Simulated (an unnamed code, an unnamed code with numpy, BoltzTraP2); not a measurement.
# BeP2C (invented, chalcopyrite type): Seebeck coefficient, 300 K against p-type doping, fitted and tested on a withheld row

System: BeP2C (invented, chalcopyrite type), 2 Be, 2 C and 4 P in the cell, space group I-42d. Cell as run: a = 5.528, b = 5.528, c = 5.528 Å, angles 130.3, 130.3, 72.9°, 8 atoms. From the study “Band extrema and thermoelectric coefficients of BeP2C (invented, chalcopyrite type)”.

Method: DFT PBEsol, scalar-relativistic, plane waves, PAW (unnamed code). Settings shared by all rows: cutoff 420 eV. Semilocal functionals usually give gaps that are too small, and light masses that are too light along with them. The structure was built on a prototype and is not known to exist; its stability against other structures was not tested.

Boltzmann transport in rigid bands with a constant relaxation time, without phonon drag. Mean of the diagonal.

Computed values, one withheld:

```
p-type doping (cm⁻³)  Seebeck coefficient, 300 K (μV/K)
            1.000e17                              772.7
            1.000e18                              574.4
            3.000e18                                  ?
            1.000e19                              377.6
            3.000e19                              286.2
            1.000e20                              193.1
            3.000e20                              121.7
            1.000e21                               60.8
```

**Question.** Fit the rows given and predict the Seebeck coefficient, 300 K at p-type doping = 3.000e18 cm⁻³.

**Law.** For a non-degenerate semiconductor the Seebeck coefficient moves by (k/e) ln 10 = 198 μV/K for each decade of carriers, a straight line in log10 n. Only rows with |S| over 200 μV/K (a picked bound, near the onset of degeneracy) and past any maximum of |S| are used. In symbols, S = c0 + c1 log10 n, with Seebeck coefficient, 300 K in μV/K.

**Fit.** Least squares on 4 rows: the means are 18.3693 for log10 n and 502.725 for the value; the sums about the means are Sxx = 3.63615 and Sxy = -714.907. So c1 = Sxy/Sxx = -196.611 and c0 = 502.725 − c1 × 18.3693 = 4114.33.

```
p-type doping (cm⁻³)  log10 n  computed     fit  computed − fit
            1.000e17       17     772.7  771.94            0.76
            1.000e18       18     574.4  575.33           -0.93
            1.000e19       19     377.6  378.72           -1.12
            3.000e19   19.477     286.2  284.94            1.26
```

The slope is -197 μV/K a decade, 99 % of the non-degenerate 198.

**Prediction.** At p-type doping = 3.000e18 cm⁻³, log10 n = 18.477, so the law predicts 481.55 μV/K. The computed value is 480.1 μV/K, 1.45 below the prediction (0.3 % of it). The row lies between fitted rows, so this is an interpolation. The miss is 1.4 times the rms residual of the fit, 1.04.

Measured cost of this study's runs, whether or not they are used above (unnamed code, PBEsol, BeP2C, 8 atoms, cutoff 420 eV), all on 4 threads of Intel Xeon Platinum 8259CL at 2.50GHz (Skylake/Cascade Lake), shared host:

| run | k-mesh | dense mesh | runs | wall time |
| --- | --- | --- | --- | --- |
| SCF | 6×6×6 | – | 1 | 1.7 s |
| cell relaxation | 6×6×6 | – | 1 | 12 s |
| cell relaxation | 8×8×8 | – | 2 | 11 to 14 s each |
| SCF, dense-mesh levels and bands, from a saved state | 8×8×8 | 16×16×16 | 1 | 21 s |
| SCF and states at listed k-points, from a saved state | 8×8×8 | – | 3 | 6.9 to 14 s each |

[Launcher and loader lines and one remark on files are left out of these logs.]

[Logs are printed without paths, hosts, clocks, repeated set-up lines and the standing remarks that a program may print on its own settings, such as how far it seeks lower states.]

[Hosts, paths, dates, database ids (printed as entryN), source tags and the programs' standing remarks are cut or masked in the printed files.]
